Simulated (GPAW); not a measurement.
**Fe2 W1 Fe2 110: parallel and opposed starts**

Wanted: the moments of Fe2 W1 Fe2 110 and the energy of each order that was tried.

Method: PBE; plane waves with GPAW's PAW setups, scalar-relativistic, in GPAW 26.7.0.

## 1. The starting structure

The cell holds 5 atoms: 4 Fe and 1 W. Its edges and angles: a = 2.741 Å, b = 2.741 Å, c = 19.235 Å, α = 90.0°, β = 90.0°, γ = 109.5°. ideal sites on the substrate's mesh, layer spacings from atomic volumes, unrelaxed, 12 A of vacuum. Vacuum lies along c.

## 2. Start 1: ferro ++++

The parallel start comes first: it fits the smallest cell, keeps the most symmetry and shows whether parallel moments form.

order1.py reads:

```python
import json
import numpy as np
from ase import Atoms
from ase.parallel import paropen, parprint
from gpaw import GPAW

atoms = Atoms(['Fe', 'Fe', 'W', 'Fe', 'Fe'],
    cell=[[1.5825, -2.237993, 0.0],
         [1.5825, 2.237993, 0.0],
         [0.0, 0.0, 19.235382]],
    scaled_positions=[[0.0, 0.0, 0.311925],
         [0.5, 0.5, 0.398531],
         [0.0, 0.0, 0.5],
         [0.5, 0.5, 0.601469],
         [0.0, 0.0, 0.688075]],
    pbc=True,
    magmoms=[2.6, 2.6, 0.0, 2.6, 2.6])
atoms.calc = GPAW(mode={'name': 'pw', 'ecut': 450},
    xc='PBE',
    kpts={'size': (20, 20, 1), 'gamma': True},
    occupations={'name': 'fermi-dirac', 'width': 0.05},
    convergence={'density': 1e-05, 'energy': 1e-05},
    maxiter=200,
    mixer={'name': 'pulay', 'beta': 0.03, 'nmaxold': 8, 'weight': 100},
    symmetry={'tolerance': 1e-4},
    txt='order1.txt')
e = atoms.get_potential_energy(force_consistent=True)
res = {'free_energy': e, 'energy_sigma0': atoms.get_potential_energy(), 'fermi_energy': atoms.calc.get_fermi_level()}
res['moments'] = atoms.get_magnetic_moments().tolist()
res['total'] = atoms.get_magnetic_moment()
parprint('site moments (muB):', np.round(res['moments'], 3))
parprint(f"total moment: {res['total']:.3f} muB")
parprint(f'free energy: {e:.6f} eV')
atoms.calc.write('order1.gpw')
with paropen('results.json', 'w') as f:
    json.dump(res, f)
```

The run is started by

```console
$ OMP_NUM_THREADS=1 mpirun -n 4 gpaw python order1.py > order1.log
```

Numbers of over 12 decimals in the logs are rounded to 6 here.

Output:

```text
site moments (muB): [ 2.816  2.122 -0.162  2.122  2.816]
total moment: 9.890 muB
free energy: -44.708812 eV

--- order1.txt ---
Input parameters:
  mode=PW(ecut=450),
  convergence={'density': 1e-05, 'energy': 1e-05},
  kpts=MonkhorstPack(size=(20, 20, 1), gamma=True),
  maxiter=200,
  mixer=Pulay(name='pulay', nmaxold=8, beta=0.03, weight=100, sigma=0.015, g_ss=None),
  occupations=Occupations(name='fermi-dirac', width=0.05),
  symmetry=Symmetry(tolerance=0.0001),
  xc=XC(name='PBE')

Diagonalizing LCAO Hamiltonian
Converting LCAO to pw mode

       Fe

           Fe

       W

           Fe

       Fe

Atoms  # Å, Bohr magnetons
|   | symbol |        x |        y |         z |    initial magnetic moments |
|---|--------|----------|----------|-----------|-----------------------------|
| 0 |     Fe | 0.000000 | 0.000000 |  5.999997 | ( 0.0000,  0.0000,  2.6000) |
| 1 |     Fe | 1.582500 | 0.000000 |  7.665896 | ( 0.0000,  0.0000,  2.6000) |
| 2 |      W | 0.000000 | 0.000000 |  9.617691 | ( 0.0000,  0.0000,  0.0000) |
| 3 |     Fe | 1.582500 | 0.000000 | 11.569486 | ( 0.0000,  0.0000,  2.6000) |
| 4 |     Fe | 0.000000 | 0.000000 | 13.235385 | ( 0.0000,  0.0000,  2.6000) |

Unit cell  # Å
| periodic |        x |         y |         z |   lengths |     angles |
|----------|----------|-----------|-----------|-----------|------------|
|      yes | 1.582500 | -2.237993 |  0.000000 |  2.740970 |  90.000000 |
|      yes | 1.582500 |  2.237993 |  0.000000 |  2.740970 |  90.000000 |
|      yes | 0.000000 |  0.000000 | 19.235382 | 19.235382 | 109.471222 |

Number of symmetries: 8

BZ-sampling:
  Number of BZ points: 400
  Number of IBZ points: 111

  Monkhorst-Pack size: [20, 20, 1]
  Monkhorst-Pack shift: [0.025, 0.025, 0.0]

K-points  # in reciprocal-cell coordinates
|     |                                coordinates |     weight |
|-----|--------------------------------------------|------------|
|   0 | ( -0.00000000,  -0.00000000,   0.00000000) | 0.00250000 |
|   1 | (  0.05000000,  -0.05000000,   0.00000000) | 0.00500000 |
|   2 | (  0.05000000,  -0.00000000,   0.00000000) | 0.01000000 |
|   3 | (  0.05000000,   0.05000000,   0.00000000) | 0.00500000 |
|   4 | (  0.10000000,  -0.10000000,   0.00000000) | 0.00500000 |
|   5 | (  0.10000000,  -0.05000000,   0.00000000) | 0.01000000 |
|   6 | (  0.10000000,  -0.00000000,   0.00000000) | 0.01000000 |
|   7 | (  0.10000000,   0.05000000,   0.00000000) | 0.01000000 |
|   8 | (  0.10000000,   0.10000000,   0.00000000) | 0.00500000 |
|   9 | (  0.15000000,  -0.15000000,   0.00000000) | 0.00500000 |
| ... |                                            |            |
| 110 | (  0.50000000,   0.50000000,   0.00000000) | 0.00250000 |

Plane wave coefficients: 2994
Cutoff: 450.000000 eV

Spin-components: 2 (collinear spins)
Bands:           38
Projectors:      30
Spin-degeneracy: 1
Datatype:        complex128

Parallelization:
  kpt:    4
  domain: 1
  band:   1

Density:
  Valence electrons: 46.0
  Components: 2
  Grid points: [14 14 96]
  Charge: 0.0  # |e|

Potential:
  Grid points: [14 14 96]

species:
  Fe:
    name:    Iron
    Z:       26.0
    valence: 8
    core:    18
    charge:  0.0  # [|e|]
    compensation charges:
      type: gauss
      rc: 0.33  # [Å]
      lmax: 2
    cutoffs:
      filter: 2.06  # [Å]
      core: 2.67  # [Å]
    projectors
    | kind |    occ | energy [eV] | rcut [Å] |
    |------|--------|-------------|----------|
    |   4s |  2.000 |      -5.291 |    1.164 |
    |   4p |  0.000 |      -1.326 |    1.058 |
    |   3d |  6.000 |      -7.505 |    1.058 |
    |    s |        |      21.920 |    1.164 |
    |    p |        |      25.885 |    1.058 |
    |    d |        |      19.706 |    1.058 |

    Using partial waves for Fe as LCAO basis

  W:
    name:    Tungsten
    Z:       74.0
    valence: 14
    core:    60
    charge:  0.0  # [|e|]
    compensation charges:
      type: gauss
      rc: 0.40  # [Å]
      lmax: 2
    cutoffs:
      filter: 2.36  # [Å]
      core: 3.02  # [Å]
    projectors
    | kind |    occ | energy [eV] | rcut [Å] |
    |------|--------|-------------|----------|
    |   5s |  2.000 |     -78.830 |    1.344 |
    |   6s |  2.000 |      -5.697 |    1.344 |
    |   5p |  6.000 |     -43.233 |    1.355 |
    |   6p |  0.000 |      -1.367 |    1.355 |
    |   5d |  4.000 |      -4.494 |    1.228 |
    |    d |        |      22.717 |    1.228 |

    Using partial waves for W as LCAO basis

Reference energy: -577249.490055  # eV

eigensolver:
  PPCG
  Converge bands: occupied
  niter=2

density mixing:
  Pulay-Mixer
  Linear mixing parameters: 0.03
  Old densities: 8
  Fourier metric: weight=100, sigma=0.015

occupation numbers:
  Fermi-Dirac:
    width: 0.0500  # eV

poisson solver:
  ecut: 3600.000000  # eV

xc functional:
  name: PBE with 2 nearest neighbor stencil

convergence criteria:
- Maximum integral of absolute [dens]ity change: 1e-05 electrons / valence electron
- Maximum [total energy] change in last 3 cyles: 1e-05 eV / valence electron
- Maximum integral of absolute [eigenst]ate change: 4e-08 eV^2 / valence electron
maximum number of iterations: 200

SCF iterations
|iter     |      energy | eigst |  dens |  magmom |
|---------|-------------|-------|-------|---------|
|iter:   1|       0s |  -46.062121 | +0.27 |       | +10.4167|
|iter:   2|      10s |  -45.536359 | -1.52 | -0.84 | +10.3987|
|iter:   3|      19s |  -45.217472 | -2.30 | -0.94 | +10.3747|
|iter:   4|      28s |  -44.630676 | -1.65 | -0.98 | +10.3070|
|iter:   5|      37s |  -44.407423 | -1.53 | -1.07 | +10.2134|
|iter:   6|      46s |  -44.411089 | -2.55 | -1.22 | +10.2025|
|iter:   7|      55s |  -44.431307 | -2.96 | -1.24 | +10.1625|
|iter:   8|      64s |  -44.602808 | -1.89 | -1.29 |  +9.9886|
|iter:   9|      73s |  -44.607157 | -3.09 | -1.50 |  +9.9897|
|iter:  10|      82s |  -44.649952 | -2.34 | -1.51 |  +9.9212|
[... 24 iterations left out ...]
|iter:  35|     279s |  -44.690305c| -8.28c| -4.48 |  +9.8904|
|iter:  36|     283s |  -44.690305c| -8.72c| -4.48 |  +9.8903|
|iter:  37|     287s |  -44.690304c| -8.59c| -4.53 |  +9.8902|
|iter:  38|     291s |  -44.690304c| -8.41c| -4.60 |  +9.8901|
|iter:  39|     296s |  -44.690304c| -8.76c| -4.76 |  +9.8901|
|iter:  40|     300s |  -44.690304c| -8.79c| -4.82 |  +9.8901|
|iter:  41|     304s |  -44.690304c| -9.00c| -4.88 |  +9.8901|
|iter:  42|     308s |  -44.690304c| -9.09c| -4.93 |  +9.8902|
|iter:  43|     312s |  -44.690304c| -9.48c| -4.99 |  +9.8901|
|iter:  44|     316s |  -44.690304c| -8.56c| -5.02c|  +9.8901|

Converged in 44 steps
Energy contributions relative to reference atoms: (reference = -577249.490055)

Energy contributions:
  Kinetic:          40.784558
  Coulomb:         -36.670618
  Zero:              0.536933
  External:          0.000000
  Xc:              -49.322668
  Entropy:          -0.037017
  Spinorbit:         0.000000
  ----------------------------
  Free energy:     -44.708812
  Extrapolated:    -44.690304

dipole moment: (-27.193281, 0.000000, -0.000360)  # |e|*Ang

Total magnetic moment: (0.000000, 0.000000, 9.890065)

Local magnetic moments
|        x |        y |         z |
|----------|----------|-----------|
| 0.000000 | 0.000000 |  2.816307 |  # Fe   0
| 0.000000 | 0.000000 |  2.121774 |  # Fe   1
| 0.000000 | 0.000000 | -0.161985 |  # W    2
| 0.000000 | 0.000000 |  2.121774 |  # Fe   3
| 0.000000 | 0.000000 |  2.816307 |  # Fe   4

Fermi level: 3.000
Eigenvalues  # (at kpt = [-0.000, -0.000, 0.000])
| band index |      eig [eV] | occ [0-1] |      eig [eV] | occ [0-1] |
|------------|---------------|-----------|---------------|-----------|
|          0 |       -70.728 |     1.000 |       -70.800 |     1.000 |
|        ... |               |           |               |           |
|         16 |         0.700 |     1.000 |         2.792 |     0.984 |
|         17 |         0.951 |     1.000 |         2.865 |     0.937 |
|         18 |         1.070 |     1.000 |         3.148 |     0.050 |
|         19 |         1.100 |     1.000 |         3.350 |     0.001 |
|         20 |         1.101 |     1.000 |         3.783 |     0.000 |
|         21 |         1.436 |     1.000 |         3.806 |     0.000 |
|         22 |         1.466 |     1.000 |         3.849 |     0.000 |
|         23 |         1.480 |     1.000 |         3.939 |     0.000 |
|         24 |         1.529 |     1.000 |         4.011 |     0.000 |
|         25 |         1.566 |     1.000 |         4.309 |     0.000 |
|         26 |         1.920 |     1.000 |         4.317 |     0.000 |
|         27 |         1.944 |     1.000 |         4.352 |     0.000 |
|         28 |         2.388 |     1.000 |         4.375 |     0.000 |
|         29 |         2.527 |     1.000 |         4.537 |     0.000 |
|         30 |         3.961 |     0.000 |         4.729 |     0.000 |
|         31 |         4.910 |     0.000 |         5.545 |     0.000 |
|        ... |               |           |               |           |
|         37 |         9.557 |     0.000 |         9.830 |     0.000 |

No gap
No difference between direct/indirect transitions
```

It took 5.5 min on 4 MPI ranks of Arm Neoverse V1, shared host; peak memory 1.2 GiB.

Spin moment in the augmentation sphere by atom:

```csv
atom,spin moment in the augmentation sphere (μB)
Fe1,2.82
Fe2,2.12
W3,-0.16
Fe4,2.12
Fe5,2.82
```

This step gave:

```yaml
magnetization: 9.890 μB
final_state: ferromagnetic
```

After 44 cycles the largest moment stands at 2.82 μB.

## 3. Run 2 (antiferro ++--)

Another pattern of signs weighs the neighbour shells otherwise.

order2.py is the script of step 2 with these lines changed:

```diff
@@ -16,3 +16,3 @@
     pbc=True,
-    magmoms=[2.6, 2.6, 0.0, 2.6, 2.6])
+    magmoms=[2.6, 2.6, 0.0, -2.6, -2.6])
 atoms.calc = GPAW(mode={'name': 'pw', 'ecut': 450},
@@ -25,3 +25,3 @@
     symmetry={'tolerance': 1e-4},
-    txt='order1.txt')
+    txt='order2.txt')
 e = atoms.get_potential_energy(force_consistent=True)
@@ -33,3 +33,3 @@
 parprint(f'free energy: {e:.6f} eV')
-atoms.calc.write('order1.gpw')
+atoms.calc.write('order2.gpw')
 with paropen('results.json', 'w') as f:
```

The run is started by

```console
$ OMP_NUM_THREADS=1 mpirun -n 4 gpaw python order2.py > order2.log
```

Output:

```text
site moments (muB): [ 2.796  2.078 -0.    -2.078 -2.796]
total moment: 0.000 muB
free energy: -44.664459 eV

--- order2.txt ---
Input parameters:
  mode=PW(ecut=450),
  convergence={'density': 1e-05, 'energy': 1e-05},
  kpts=MonkhorstPack(size=(20, 20, 1), gamma=True),
  maxiter=200,
  mixer=Pulay(name='pulay', nmaxold=8, beta=0.03, weight=100, sigma=0.015, g_ss=None),
  occupations=Occupations(name='fermi-dirac', width=0.05),
  symmetry=Symmetry(tolerance=0.0001),
  xc=XC(name='PBE')

Diagonalizing LCAO Hamiltonian
Converting LCAO to pw mode

       Fe

           Fe

       W

           Fe

       Fe

Atoms  # Å, Bohr magnetons
|   | symbol |        x |        y |         z |    initial magnetic moments |
|---|--------|----------|----------|-----------|-----------------------------|
| 0 |     Fe | 0.000000 | 0.000000 |  5.999997 | ( 0.0000,  0.0000,  2.6000) |
| 1 |     Fe | 1.582500 | 0.000000 |  7.665896 | ( 0.0000,  0.0000,  2.6000) |
| 2 |      W | 0.000000 | 0.000000 |  9.617691 | ( 0.0000,  0.0000,  0.0000) |
| 3 |     Fe | 1.582500 | 0.000000 | 11.569486 | ( 0.0000,  0.0000, -2.6000) |
| 4 |     Fe | 0.000000 | 0.000000 | 13.235385 | ( 0.0000,  0.0000, -2.6000) |

Unit cell  # Å
| periodic |        x |         y |         z |   lengths |     angles |
|----------|----------|-----------|-----------|-----------|------------|
|      yes | 1.582500 | -2.237993 |  0.000000 |  2.740970 |  90.000000 |
|      yes | 1.582500 |  2.237993 |  0.000000 |  2.740970 |  90.000000 |
|      yes | 0.000000 |  0.000000 | 19.235382 | 19.235382 | 109.471222 |

Number of symmetries: 4

BZ-sampling:
  Number of BZ points: 400
  Number of IBZ points: 111

  Monkhorst-Pack size: [20, 20, 1]
  Monkhorst-Pack shift: [0.025, 0.025, 0.0]

Plane wave coefficients: 2994
Cutoff: 450.000000 eV

Spin-components: 2 (collinear spins)
Bands:           32
Projectors:      30
Spin-degeneracy: 1
Datatype:        complex128

Parallelization:
  kpt:    4
  domain: 1
  band:   1

Density:
  Valence electrons: 46.0
  Components: 2
  Grid points: [14 14 96]
  Charge: 0.0  # |e|

Potential:
  Grid points: [14 14 96]

[... setups left out ...]
Reference energy: -577249.490055  # eV

eigensolver:
  PPCG
  Converge bands: occupied
  niter=2

density mixing:
  Pulay-Mixer
  Linear mixing parameters: 0.03
  Old densities: 8
  Fourier metric: weight=100, sigma=0.015

occupation numbers:
  Fermi-Dirac:
    width: 0.0500  # eV

poisson solver:
  ecut: 3600.000000  # eV

xc functional:
  name: PBE with 2 nearest neighbor stencil

convergence criteria:
- Maximum integral of absolute [dens]ity change: 1e-05 electrons / valence electron
- Maximum [total energy] change in last 3 cyles: 1e-05 eV / valence electron
- Maximum integral of absolute [eigenst]ate change: 4e-08 eV^2 / valence electron
maximum number of iterations: 200

SCF iterations
|iter     |      energy | eigst |  dens |  magmom |
|---------|-------------|-------|-------|---------|
|iter:   1|       0s |  -46.068488 | +0.29 |       |  +0.0000|
|iter:   2|       8s |  -45.524881 | -1.38 | -0.84 |  -0.0000|
|iter:   3|      15s |  -45.203795 | -1.98 | -0.95 |  +0.0000|
|iter:   4|      23s |  -44.599376 | -1.20 | -0.98 |  -0.0000|
|iter:   5|      31s |  -44.368467 | -1.25 | -1.08 |  +0.0000|
|iter:   6|      38s |  -44.371904 | -2.60 | -1.24 |  +0.0000|
|iter:   7|      46s |  -44.372458 | -3.21 | -1.24 |  -0.0000|
|iter:   8|      54s |  -44.522208 | -1.43 | -1.22 |  -0.0000|
|iter:   9|      61s |  -44.532050 | -2.62 | -1.46 |  +0.0000|
|iter:  10|      69s |  -44.602605 | -2.17 | -1.52 |  -0.0002|
[... 33 iterations left out ...]
|iter:  44|     284s |  -44.643783c| -7.61c| -4.45 |  +0.0000|
|iter:  45|     287s |  -44.643783c| -7.80c| -4.72 |  +0.0000|
|iter:  46|     291s |  -44.643783c| -8.52c| -4.71 |  +0.0000|
|iter:  47|     294s |  -44.643783c| -8.75c| -4.74 |  +0.0000|
|iter:  48|     298s |  -44.643783c| -8.81c| -4.75 |  +0.0000|
|iter:  49|     301s |  -44.643782c| -8.07c| -4.72 |  -0.0000|
|iter:  50|     304s |  -44.643782c| -8.84c| -4.82 |  -0.0000|
|iter:  51|     308s |  -44.643782c| -8.69c| -4.82 |  +0.0000|
|iter:  52|     311s |  -44.643782c| -8.56c| -4.93 |  +0.0000|
|iter:  53|     315s |  -44.643782c| -8.68c| -5.07c|  +0.0000|

Converged in 53 steps
Energy contributions relative to reference atoms: (reference = -577249.490055)

Energy contributions:
  Kinetic:          39.783967
  Coulomb:         -35.883981
  Zero:              0.541031
  External:          0.000000
  Xc:              -49.064122
  Entropy:          -0.041354
  Spinorbit:         0.000000
  ----------------------------
  Free energy:     -44.664459
  Extrapolated:    -44.643782

dipole moment: (-27.196149, -0.000000, -0.000362)  # |e|*Ang

Total magnetic moment: (0.000000, 0.000000, 0.000000)

Local magnetic moments
|        x |        y |         z |
|----------|----------|-----------|
| 0.000000 | 0.000000 |  2.795503 |  # Fe   0
| 0.000000 | 0.000000 |  2.078493 |  # Fe   1
| 0.000000 | 0.000000 | -0.000000 |  # W    2
| 0.000000 | 0.000000 | -2.078493 |  # Fe   3
| 0.000000 | 0.000000 | -2.795503 |  # Fe   4

Fermi level: 2.998
Eigenvalues  # (at kpt = [-0.000, -0.000, 0.000])
| band index |      eig [eV] | occ [0-1] |      eig [eV] | occ [0-1] |
|------------|---------------|-----------|---------------|-----------|
|          0 |       -70.809 |     1.000 |       -70.809 |     1.000 |
|        ... |               |           |               |           |
|         16 |         1.453 |     1.000 |         1.453 |     1.000 |
|         17 |         1.598 |     1.000 |         1.598 |     1.000 |
|         18 |         1.602 |     1.000 |         1.602 |     1.000 |
|         19 |         1.859 |     1.000 |         1.859 |     1.000 |
|         20 |         1.921 |     1.000 |         1.921 |     1.000 |
|         21 |         2.334 |     1.000 |         2.334 |     1.000 |
|         22 |         2.611 |     1.000 |         2.611 |     1.000 |
|         23 |         2.830 |     0.966 |         2.830 |     0.966 |
|         24 |         3.221 |     0.011 |         3.221 |     0.011 |
|         25 |         3.794 |     0.000 |         3.794 |     0.000 |
|         26 |         3.982 |     0.000 |         3.982 |     0.000 |
|         27 |         4.181 |     0.000 |         4.181 |     0.000 |
|         28 |         4.202 |     0.000 |         4.202 |     0.000 |
|         29 |         4.286 |     0.000 |         4.286 |     0.000 |
|         30 |         4.337 |     0.000 |         4.337 |     0.000 |
|         31 |         5.133 |     0.000 |         5.133 |     0.000 |

No gap
No difference between direct/indirect transitions
```

Elapsed: 5.5 min, on 4 MPI ranks; peak memory 1.2 GiB.

Spin moment in the augmentation sphere by atom:

```csv
atom,spin moment in the augmentation sphere (μB)
Fe1,2.80
Fe2,2.08
W3,0.00
Fe4,-2.08
Fe5,-2.80
```

Read from the output:

- magnetization: 0 μB
- final state: antiferromagnetic

It lies 11.1 meV a seeded atom over the first start, and its largest moment is 2.80 μB against 2.82 μB.

## 4. Ranking

These are free energies at a smearing of 0.05 eV, so its entropy term is in the differences. They are divided by the number of seeded atoms, so that cells of unlike size compare.

Orders:

```csv
start,final state,typed order kept,energy over the lowest (meV a seeded atom),largest site moment (μB),net moment (μB a primitive cell),mesh matched,CPU time (s)
ferro ++++,ferromagnetic,yes,0,2.816,9.89,yes,1327
antiferro ++--,antiferromagnetic,yes,11.09,2.796,0,yes,1320
```

## 5. Outcome

- lowest state found: ferromagnetic (typed ferro ++++)
- largest site moment: 2.82 μB
- next state: antiferromagnetic, 11.1 meV a seeded atom higher

In words: The lowest state found is ferromagnetic, reached from the start ferro ++++, with moments up to 2.82 μB. The next state costs 11 meV a seeded atom. This is the lowest of 2 finished starts, no proof of the ground state.

[Logs and program files are shortened in this print: banners, set-up blocks, solver, clock and traceback lines can be left out without a mark of their own.]

[Logs are printed without paths, hosts, clocks, repeated set-up lines and the standing remarks that a program may print on its own settings, such as how far it seeks lower states.]

[Hosts, paths, dates, database ids (printed as entryN), source tags and the programs' standing remarks are cut or masked in the printed files.]

[Where a cell is said to come from a database of computed structures, the database is the Materials Project.]
